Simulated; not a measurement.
# Is the response still linear at 0.3 V/Å? blue phosphorene monolayer

The dipole of a slab grows in proportion to a weak field along its normal. Does the weak-field slope carry to a strong field?

How it was computed: unnamed code, plane waves with PAW datasets (the program's set soft_2), PBE-D4; atoms held at their relaxed places, 18 Å of vacuum, dipole correction, cell area 9.15 Å², 18×18 k-points, smearing 0.05 eV. Without field the slab has a gap of 1.98 eV.

```
  run  field (V/Å)  dipole (e·Å)
run 1        −0.05      −0.00950
run 2         0.00       0.00000
run 3         0.05       0.00950
run 4         0.10       0.01901
run 5         0.30             ?
```

Q: Estimate the withheld value from the rows shown.

A least-squares line through the 4 rows shown has slope 0.190060 and intercept 0.000001; no row lies more than 0.00001 e·Å off it. A perfect conductor with that slope would be 180.95 × 0.19006 / 9.15 = 3.76 Å thick. At 0.30 it gives 0.190060 × 0.30 + 0.000001 = 0.05702 e·Å, beyond the rows fitted. Rounding and scatter of the rows alone allow about ±0.00002 e·Å there.

The run itself gives 0.05707 e·Å: a miss of +0.00005 e·Å. That is under 1 % of the induced dipole, so the response is still linear.

**Limits.** Ions are held, so this is the electronic response. Of the series that stay linear within 1 %, this collection keeps about one in seven, and it keeps all that bend.

Wall times in the study that this comes from, which may hold more runs than are used here (PBE-D4, P, 2 atoms, cutoff 420 eV), all on 2 threads of AMD EPYC 7R43 (Zen 3), shared host:

| run | k-mesh | runs | wall time |
| --- | --- | --- | --- |
| cell relaxation | 12×12×1 | 1 | 17 s |
| SCF, bands and DOS | 18×18×1 | 2 | 26 to 46 s each |
| SCF and bands | 18×18×1 | 4 | 9.7 to 13 s each |

[Logs are printed without paths, hosts, clocks, repeated set-up lines and the standing remarks that a program may print on its own settings, such as how far it seeks lower states.]
